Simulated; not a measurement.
Some values are withheld and marked by numbers in brackets.

```json
{"subject": "3-layer honeycomb GeSe (AB) in a perpendicular field", "lattice_ang": [[3.663, -0.0, 0.0], [-1.8315, 3.1723, -0.0], [0.0, 0.0, 28.8544]], "atoms": [["Se", 0.6667, 0.3333, 0.3119], ["Ge", 0.3333, 0.6667, 0.3616], ["Se", 1.0, 0.0, 0.4598], ["Ge", 0.6667, 0.3333, 0.5098], ["Se", 0.6667, 0.3333, 0.638], ["Ge", 0.3333, 0.6667, 0.6881]], "method": "plane-wave DFT, PBE-D3(BJ), built-in PAW (and 1 further level or step)", "program": "unnamed code", "settings_of_one_run": "cutoff 420 eV, 18×18×1 k-mesh, smearing width 0.02585 eV, 3 layers, stack 3-layer honeycomb GeSe (AB)", "cost": "9 runs, 8.6 min in all on 4 threads of Arm Neoverse V1, shared host (the runs of this entry)", "notes": "The program’s warnings: xc potential rough in thin density. Semilocal functionals give gaps that are too small, and excitons are not included. Spin-orbit coupling is left out.", "results": {"gap_without_field": "0.414 eV", "ionisation_energy_upper_face": "3.82 eV", "electron_affinity_upper_face": "3.41 eV", "step_between_the_vacuum_levels": "[1]", "equivalent_conductor_thickness_atoms_held": "12.3 Å"}}
```

Fill in the bracketed values.

[1] step between the vacuum levels (honeycomb GeSe 3 layers, AB): -1.45 eV. The two faces differ: the vacuum level above lies 1.45 eV lower than the one below.

[Logs are printed without paths, hosts, clocks, repeated set-up lines and the standing remarks that a program may print on its own settings, such as how far it seeks lower states.]

[Hosts, paths, dates, database ids (printed as entryN), source tags and the programs' standing remarks are cut or masked in the printed files.]

[Maps of the electrostatic potential energy from the program leave out the sawtooth potential of an applied field or a dipole correction, so their vacuum need not be flat; planar profiles and work functions include it.]
